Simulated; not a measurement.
**TeWSe (2H monolayer (Janus)): G0W0 under other settings**

Aim: change settings of a G0W0 run on TeWSe (2H monolayer (Janus)) and see what moves.

Program: an electronic-structure code. Level of theory: G0W0 on PBEsol, plane waves, PAW; PAW set soft_1. Results are calculated unless marked as measured.

In doubt: GW ran without a cut-off Coulomb interaction for the vacuum (step 4), so the values of those runs are not to be relied on.

## 1. Set-up

The cell holds 3 atoms: 1 W, 1 Se and 1 Te. Its edges and angles: a = 3.381 Å, b = 3.381 Å, c = 30.200 Å, α = 90.0°, β = 90.0°, γ = 120.0°. Vacuum lies along c.

The structure was relaxed with PBEsol. The runs that relaxed it are not among those shown. Spin-orbit coupling is left out unless a step names it. The Coulomb interaction is cut off across the vacuum.

## 2. The base run: 3×3×1 mesh, 269 empty bands, screening to 54 eV, PAW set soft_1 files

G0W0 replaces the xc potential by the self-energy, built once from these orbitals. Only a window of levels is corrected, while the sums run over the empty bands that the input names. This step takes PAW set soft_1 files.

input.yaml reads:

```yaml
crystal:
  lattice:
    - [3.3814410947, 0.0, 0.0]
    - [-1.6907205473, 2.9284138894, 0.0]
    - [0.0, 0.0, 30.2]
  atoms:
    - { symbol: W, position: [0.3333333333, 0.6666666667, 0.5041438532] }
    - { symbol: Se, position: [0.6666666667, 0.3333333333, 0.5577226774] }
    - { symbol: Te, position: [0.6666666667, 0.3333333333, 0.4422773226] }
  periodic: [true, true, false]
kpoints:
  mp_grid: { grid: [3, 3, 1] }
hamiltonian:
  xc: pbesol
  pseudopotentials: { kind: paw, paw: { folder: soft_1 }, xc_functional: pbe }
scf:
  occupations: { method: fixed }
gw:
  n_empty_bands: 269
  ecut_chi: 54.0
  qp_bands: [v2, c2]
  qp_kpoints: band_edges
  screening: { model: contour_deformation }
```

The run is started by

```sh
> dft run input.yaml --threads 4 --pin off --max-ram 17510MiB --backend cpu --events-out ev --progress --plain --runs-dir out
```

Numbers of over 12 decimals in the logs are rounded to 6 here.

Log:

```text
Engine: dft, aarch64-unknown-linux-gnu
Pseudopotentials: kind: paw
Pseudopotential: W, paw, valence charge 14, recommended cutoff 420 eV (normal), soft_1/W.paw
Pseudopotential: Se, paw, valence charge 16, recommended cutoff 420 eV (normal), soft_1/Se.paw
Pseudopotential: Te, paw, valence charge 16, recommended cutoff 420 eV (normal), soft_1/Te.paw
Functional definition: PBEsol
  exchange = pbesol_x
  correlation = pbesol_c
Crystal: 3 atoms, lattice volume = 299.048 Å³
Basis set: ecut = 420 eV, 5885 PW (Γ)
Bands: 28, of which v1, the nominal top of the filled ones, is band 23 counted from 1 (22 counted from 0)
Symmetry: 6 space group operations
Space group: P3m1 (ITA 156), of the structure as read, at distance tolerance 6.7e-5 Å
k-points: 3 of 9 (time reversal used)
Non-local potential: W, projectors of the file, l = 0: 3, l = 1: 2, l = 2: 2, l = 3: 1
Non-local potential: Se, projectors of the file, l = 0: 2, l = 1: 2, l = 2: 3, l = 3: 1
Non-local potential: Te, projectors of the file, l = 0: 2, l = 1: 2, l = 2: 2, l = 3: 1
PAW form: soft (Blöchl's): semilocal exchange-correlation on the pseudo side does not see the compensation charge
PAW frozen core: W, regenerated for the run's functional, and the local potential with it (the file was generated under x = pbe(κ = 0.804, μ = 0.219515), c = pbe(β = 0.066725))
PAW frozen core: Se, regenerated for the run's functional, and the local potential with it (the file was generated under x = pbe(κ = 0.804, μ = 0.219515), c = pbe(β = 0.066725))
PAW frozen core: Te, regenerated for the run's functional, and the local potential with it (the file was generated under x = pbe(κ = 0.804, μ = 0.219515), c = pbe(β = 0.066725))
PAW one-centre angular grid: W, 590 points (default); XC on 64 Gauss nodes
PAW one-centre angular grid: Se, 590 points (default); XC on 64 Gauss nodes
PAW one-centre angular grid: Te, 590 points (default); XC on 64 Gauss nodes
Initial density: superposition of atomic densities (neutral atoms: chi_scale 0, normalization atom)
Initial wavefunctions: pseudopotential atomic-orbital guess
Functional: x = pbesol(κ = 0.804, μ = 0.123457), c = pbesol(β = 0.046)
SCF iter   1: F=—  HF=-22584.795635 eV  |F-HF|=—  |Δ(HF+E_count)|=         —  Δρ=1.50e-2  dr2=3.09e0  ethr=3.10e-3  ⟨swp⟩=8.0  Hψ=415  notcnv=0  defer=9
preconditioner: auto → Resta (q_TF=auto, 1.997 Å⁻¹)  ε∞=2.1  [insulator: Δε(μ)=1.303 eV  Ē_g=8.536 eV  n_scr=18 (ndim 8)  ℏωp=9.1 eV  f_vac=0.748  ε∞_Penn≈2.1  vacuum switching on, ρ_ref=5.3e-3 e/Å³]
SCF iter   2: F=—  HF=-22584.875364 eV  |F-HF|=—  |Δ(HF+E_count)|=   7.97e-2  Δρ=1.68e-2  dr2=5.92e0  ethr=3.10e-3  ⟨swp⟩=6.0  Hψ=226  notcnv=0  defer=6
[...]
SCF iter  10: F=-22584.294818 eV  HF=-22584.294818 eV  |F-HF|=2.93e-8  |Δ(HF+E_count)|=   1.31e-7  Δρ=3.62e-6  dr2=3.83e-8  ethr=2.17e-10  ⟨swp⟩=17.7  Hψ=558  notcnv=0
SCF 1 converged in 10 iterations: F = -22584.294818 eV  dr2 = 3.83e-8
[...]
NSCF: frozen V_eff on 3 k-points
G₀W₀ screening: q 1/3
[... further progress lines ...]
NSCF: frozen V_eff on 1 k-points
SCF converged after 10 iterations
Free energy (F): -22584.294818 eV
Harris-Foulkes:  -22584.294818 eV  (|F-HF|=2.93e-8)
Internal energy: -22584.294818 eV  (E = F + TS)
E sigma→0 (E₀):  -22584.294818 eV
Fermi energy:    -4.885052 eV
--- Per-component energies (eV) ---
  E_band       = -1532.126404
  E_kinetic    = 707.982495
  E_local      = -116436.668536  (includes V_loc(G=0)·N_el)
  E_nonlocal   = -305.767857
  E_hartree    = 57839.078085
  E_xc         = -472.539435
  E_vxc        = -424.143228  (∫ρ·V_xc dr)
  E_paw        = -15132.259092  (= ΣΔE_a)
  E_vpaw       = -751.643074  (= ΣTr[D̂ρ^β])
  E_aug_tail   = -0.000125  (compensation charges beyond the density's cutoff)
  E_ewald      = 51214.274528
  E_core_change = 1.605121  (= ΣΔE_core)
  E_smearing   = -0.000000  (= −TS)
  E_closure    = 0.000000  (closes the sum)
  Σ components = -22584.294818   (vs F -22584.294818, Δ=0.00e0)
--- Band table (eV) ---
  k-point 0: bands = [... 19 lower, -7.0769, -5.7116, -5.7116, -5.2218, -1.9446 (-1.9446°), -1.9446 (-1.9446°), -1.1489, -1.1489, ... 1 higher]
  k-point 1: bands = [... 19 lower, -7.3928, -6.8687, -6.0131, -5.7145, -3.1094, -2.6155, -1.7087, -0.7101, ... 1 higher]
  k-point 2: bands = [... 19 lower, -8.3766, -8.3116, -7.0343, -4.8851, -3.4064, -2.5145, -1.5019, -0.2128, ... 1 higher]
  ° read free of the cell's end (the report's vacuum.weakly_bound_levels)
--- G₀W₀: contour deformation, 7 samples at zero and on the imaginary axis and 1 off it, 9 q-points, 269 empty bands' worth ---
  eigenvalues of the whole cell's RPA ε∞ on this k-mesh (on a slab, of 1 + 4πα/V) = 1.1892, 5.4222, 5.4222; static W/v taken at q = 0 is 0.381610
  gw.qp_kpoints: band_edges: 3 of 3 stored k-points solved, in 1 pass; an edge of the gap read off the rows below is read off those points alone
    ik  band        ε_KS         Σx   Σc(E_QP)       V_xc       Z   E_QP_lin       E_QP  E_QP is
     0    22     -5.7116   -19.9803     1.5400   -18.6681  0.7017    -5.4859    -5.4837  root
     0    23     -5.2218   -17.4984     0.9731   -16.6452  0.7049    -5.1025    -5.1019  root
     0    24     -1.9446   -13.6566    -3.8342   -18.1093  0.7013    -1.3004    -1.3262  root
     0    25     -1.9446   -13.6566    -3.8342   -18.1093  0.7013    -1.3004    -1.3262  root
     1    22     -6.0131   -17.9746     1.5009   -16.5571  0.6920    -5.9301    -5.9298  root
     1    23     -5.7145   -18.4276     1.7340   -16.8097  0.7062    -5.5991    -5.5985  root
     1    24     -3.1094   -12.9555    -3.7936   -17.2763  0.7048    -2.5661    -2.5823  root
     1    25     -2.6155   -14.8478    -3.8839   -19.3774  0.6948    -1.9424    -1.9698  root
     2    22     -7.0343   -18.6304     2.3508   -16.2959  0.6875    -7.0180    -7.0179  root
     2    23     -4.8851   -18.1515     0.9799   -17.3350  0.7010    -4.7227    -4.7216  root
     2    24     -3.4064   -14.4977    -4.2545   -19.4385  0.6924    -2.6900    -2.7201  root
     2    25     -2.5145   -12.7992    -3.7753   -17.0893  0.7102    -1.9843    -1.9997  root
```

Run time: 28 s. Hardware: 4 threads of Arm Neoverse V1, shared host; peak memory 1.7 GiB.

The column dr2 measures how far the density is from self-consistency, as an energy; F and HF (Harris–Foulkes) agree once it is small.

Numbers from this step:

- bands summed: 292
- plane waves in the screening matrix: 241
- q-points in the mesh: 9
- G0W0 gap on the mesh: 2.002 eV
- k of the valence top: 0.3333, 0.3333, 0
- k of the conduction bottom: 0.3333, 0.3333, 0
- starting gap on the mesh: 1.479 eV
- Z at the valence top: 0.7010
- Z at the conduction bottom: 0.6924
- least direct G0W0 gap on the computed points: 2.002 eV

The gap on the mesh goes from 1.48 eV to 2.00 eV, a correction of +0.52 eV. Between the two edge states, bare exchange in place of the xc potential would open the gap by 5.76 eV, and correlation takes back 5.23 eV.

## 3. Variant: taller cell

The cell differs from the one that the last finished run ended in (c 30.200 → 42.200 Å).

input.yaml, the sections that differ from step 2:

```yaml
crystal:
  lattice:
    - [3.3814410947, 0.0, 0.0]
    - [-1.6907205473, 2.9284138894, 0.0]
    - [0.0, 0.0, 42.2]
  atoms:
    - { symbol: W, position: [0.3333333333, 0.6666666667, 0.5029655063] }
    - { symbol: Se, position: [0.6666666667, 0.3333333333, 0.5413086459] }
    - { symbol: Te, position: [0.6666666667, 0.3333333333, 0.4586913541] }
  periodic: [true, true, false]
gw:
  n_empty_bands: 376
  ecut_chi: 54.0
  qp_bands: [v2, c2]
  qp_kpoints: band_edges
  screening: { model: contour_deformation }
# kpoints, hamiltonian, scf: as in step 2
```

Log:

```text
[...]
Crystal: 3 atoms, lattice volume = 417.875 Å³
Basis set: ecut = 420 eV, 8217 PW (Γ)
Bands: 28, of which v1, the nominal top of the filled ones, is band 23 counted from 1 (22 counted from 0)
[... 1 set-up line as in the run before ...]
[...]
k-points: 3 of 9 (time reversal used)
[...]
SCF iter   1: F=—  HF=-22584.797450 eV  |F-HF|=—  |Δ(HF+E_count)|=         —  Δρ=1.28e-2  dr2=3.10e0  ethr=3.10e-3  ⟨swp⟩=8.3  Hψ=429  notcnv=0  defer=9
[...]
SCF iter  10: F=-22584.294774 eV  HF=-22584.294774 eV  |F-HF|=2.56e-8  |Δ(HF+E_count)|=   2.61e-8  Δρ=2.75e-6  dr2=4.32e-8  ethr=2.17e-10  ⟨swp⟩=19.0  Hψ=583  notcnv=0
SCF 1 converged in 10 iterations: F = -22584.294774 eV  dr2 = 4.32e-8
[...]
NSCF: frozen V_eff on 3 k-points
G₀W₀ screening: q 1/3
[... further progress lines ...]
[...]
SCF converged after 10 iterations
Free energy (F): -22584.294774 eV
[...]
Internal energy: -22584.294774 eV  (E = F + TS)
E sigma→0 (E₀):  -22584.294774 eV
Fermi energy:    -4.884830 eV
[...]
--- Band table (eV) ---
  k-point 0: bands = [... 19 lower, -7.0767, -5.7113, -5.7113, -5.2217, -1.9444 (-1.9444°), -1.9444 (-1.9444°), -1.1486, -1.1486, ... 1 higher]
  k-point 1: bands = [... 19 lower, -7.3925, -6.8684, -6.0129, -5.7142, -3.1092, -2.6153, -1.7085, -0.7099, ... 1 higher]
  k-point 2: bands = [... 19 lower, -8.3764, -8.3114, -7.0341, -4.8848, -3.4062, -2.5143, -1.5017, -0.2126, ... 1 higher]
  ° read free of the cell's end (the report's vacuum.weakly_bound_levels)
[...]
bands read: the sum over 399 bands ends inside a degenerate multiplet in 1 slot, whose members it reads at an even weight; the widest, k=0: bands 399 to 400 (counted from 1) at 1/2 each
[...]
0    22     -5.7113   -19.9804     1.5373   -18.6682  0.7017    -5.4883    -5.4862  root
     0    23     -5.2217   -17.4985     0.9683   -16.6453  0.7049    -5.1071    -5.1065  root
     0    24     -1.9444   -13.6567    -3.8369   -18.1093  0.7013    -1.3032    -1.3287  root
     0    25     -1.9444   -13.6567    -3.8369   -18.1093  0.7013    -1.3032    -1.3287  root
     1    22     -6.0129   -17.9746     1.4978   -16.5571  0.6920    -5.9330    -5.9327  root
     1    23     -5.7142   -18.4277     1.7315   -16.8097  0.7062    -5.6012    -5.6006  root
     1    24     -3.1092   -12.9555    -3.7965   -17.2762  0.7048    -2.5690    -2.5850  root
     1    25     -2.6153   -14.8478    -3.8855   -19.3774  0.6948    -1.9439    -1.9712  root
     2    22     -7.0341   -18.6303     2.3474   -16.2958  0.6876    -7.0212    -7.0212  root
     2    23     -4.8848   -18.1515     0.9783   -17.3350  0.7010    -4.7240    -4.7229  root
     2    24     -3.4062   -14.4977    -4.2578   -19.4385  0.6923    -2.6934    -2.7232  root
     2    25     -2.5143   -12.7992    -3.7772   -17.0893  0.7102    -1.9862    -2.0015  root
```

It took 62 s on 4 threads; peak memory 2.9 GiB; 3.9 min of CPU time.

The G0W0 gap on the mesh is 2.000 eV.

Against the base:

```csv
setting,base,variant
empty bands,269,376
cell height (Å),30.2,42.2
```

```csv
quantity,variant,base
starting gap on the mesh,1.479,1.479
G0W0 gap on the mesh,2.000,2.002
least direct G0W0 gap on the computed points,2.000,2.002
Z at the valence top,0.701,0.701
Z at the conduction bottom,0.692,0.692
```

## 4. Variant: repeated sheets, Coulomb interaction not cut

The cell differs from the one that the last finished run ended in (c 42.200 → 27.500 Å).

input.yaml, the sections that differ from step 3:

```yaml
crystal:
  lattice:
    - [3.3814410947, 0.0, 0.0]
    - [-1.6907205473, 2.9284138894, 0.0]
    - [0.0, 0.0, 27.5]
  atoms:
    - { symbol: W, position: [0.3333333333, 0.6666666667, 0.5045507043] }
    - { symbol: Se, position: [0.6666666667, 0.3333333333, 0.5633899949] }
    - { symbol: Te, position: [0.6666666667, 0.3333333333, 0.4366100051] }
  periodic: [true, true, true]
gw:
  n_empty_bands: 245
  ecut_chi: 54.0
  qp_bands: [v2, c2]
  qp_kpoints: band_edges
  screening: { model: contour_deformation }
# kpoints, hamiltonian, scf: as in step 3
```

Log:

```text
[...]
Crystal: 3 atoms, lattice volume = 272.312 Å³
Basis set: ecut = 420 eV, 5347 PW (Γ)
Bands: 28, of which v1, the nominal top of the filled ones, is band 23 counted from 1 (22 counted from 0)
[... 1 set-up line as in the run before ...]
[...]
k-points: 3 of 9 (time reversal used)
[...]
SCF iter   1: F=—  HF=-22584.801410 eV  |F-HF|=—  |Δ(HF+E_count)|=         —  Δρ=1.59e-2  dr2=2.97e0  ethr=3.10e-3  ⟨swp⟩=6.0  Hψ=333  notcnv=0  defer=9
[...]
SCF iter  11: F=-22584.295506 eV  HF=-22584.295506 eV  |F-HF|=2.04e-8  |Δ(HF+E_count)|=   1.78e-8  Δρ=1.81e-6  dr2=2.36e-8  ethr=2.17e-10  ⟨swp⟩=14.0  Hψ=346  notcnv=0
SCF 1 converged in 11 iterations: F = -22584.295506 eV  dr2 = 2.36e-8
[...]
G₀W₀ screening: q 1/3
[... further progress lines ...]
[...]
SCF converged after 11 iterations
Free energy (F): -22584.295506 eV
[...]
Internal energy: -22584.295506 eV  (E = F + TS)
E sigma→0 (E₀):  -22584.295506 eV
Fermi energy:    -0.561354 eV
[...]
--- Band table (eV) ---
  k-point 0: bands = [... 19 lower, -2.7547, -1.3882, -1.3882, -0.9023, 2.3765, 2.3765, 3.1764, 3.1764, ... 1 higher]
  k-point 1: bands = [... 19 lower, -3.0708, -2.5439, -1.6916, -1.3908, 1.2159, 1.7077, 2.6125, 3.6132, ... 1 higher]
  k-point 2: bands = [... 19 lower, -4.0543, -3.9894, -2.7108, -0.5614, 0.9167, 1.8088, 2.8215, 4.1146, ... 1 higher]
[...]
0    22     -1.3882   -20.0497     1.6191   -18.6683  0.7032    -1.1526    -1.1504  root
     0    23     -0.9023   -17.5760     1.0517   -16.6413  0.7063    -0.7859    -0.7854  root
     0    24      2.3765   -13.6091    -3.8614   -18.1106  0.7029     3.0435     3.0167  root
     0    25      2.3765   -13.6091    -3.8614   -18.1106  0.7029     3.0435     3.0167  root
     1    22     -1.6916   -18.0237     1.5693   -16.5570  0.6933    -1.5896    -1.5891  root
     1    23     -1.3908   -18.5019     1.8096   -16.8110  0.7076    -1.2728    -1.2721  root
     1    24      1.2159   -12.9011    -3.8287   -17.2860  0.7061     1.7896     1.7722  root
     1    25      1.7077   -14.8119    -3.9075   -19.3779  0.6961     2.3936     2.3662  root
     2    22     -2.7108   -18.7279     2.4336   -16.2948  0.6889    -2.7103    -2.7103  root
     2    23     -0.5614   -18.2152     1.0537   -17.3370  0.7024    -0.3869    -0.3858  root
     2    24      0.9167   -14.4899    -4.2655   -19.4380  0.6937     1.6275     1.5993  root
     2    25      1.8088   -12.7123    -3.8149   -17.0892  0.7117     2.3888     2.3708  root
```

Run time: 18 s. Hardware: 4 threads; peak memory 1.5 GiB; 68 s of CPU time.

Against the base:

```csv
setting,base,variant
empty bands,269,245
cell height (Å),30.2,27.5
Coulomb cut-off,across the vacuum,none
```

```csv
quantity,variant,base
starting gap on the mesh,1.478,1.479
G0W0 gap on the mesh,1.985,2.002
least direct G0W0 gap on the computed points,1.985,2.002
Z at the valence top,0.702,0.701
Z at the conduction bottom,0.694,0.692
```

## 5. What came out

| Quantity | Value |
| --- | --- |
| base | 2.00 eV, 28 s |
| taller cell | 2.00 eV, 62 s |
| repeated sheets, Coulomb interaction not cut | 1.99 eV, 18 s |

What this shows: Taller cell: the gap moves by −0.002 eV and the time by a factor of 2.2. The variant differs from the base in empty bands and cell height together, so the change can't be laid to one of them. Repeated sheets, Coulomb interaction not cut: the gap moves by −0.02 eV; such settings are too crude to quote. The variant differs from the base in empty bands, cell height and Coulomb cut-off together, so the change can't be laid to one of them. All runs here use a coarse mesh and modest cutoffs; they test settings and are not final values. Mesh or cutoff lie under what a gap needs, so these runs test behaviour and cost; their gaps are not to be quoted. The mesh in the plane is coarse for a sheet; gap and any exciton binding can still move on denser ones. The many-body steps are scalar-relativistic: spin-orbit coupling is not in them.

[Paths, hosts, dates, memory and timing lines, banners, echoed tables and standing remarks are left out of the program output.]

[Logs are printed without paths, hosts, clocks, repeated set-up lines and the standing remarks that a program may print on its own settings, such as how far it seeks lower states.]

[Runs of the session that timed out or met a known fault of the program may be left out.]

[Cells called generated may have been cut or substituted from an entry of the Crystallography Open Database or the Materials Project.]

[Hosts, paths, dates, database ids (printed as entryN), source tags and the programs' standing remarks are cut or masked in the printed files.]
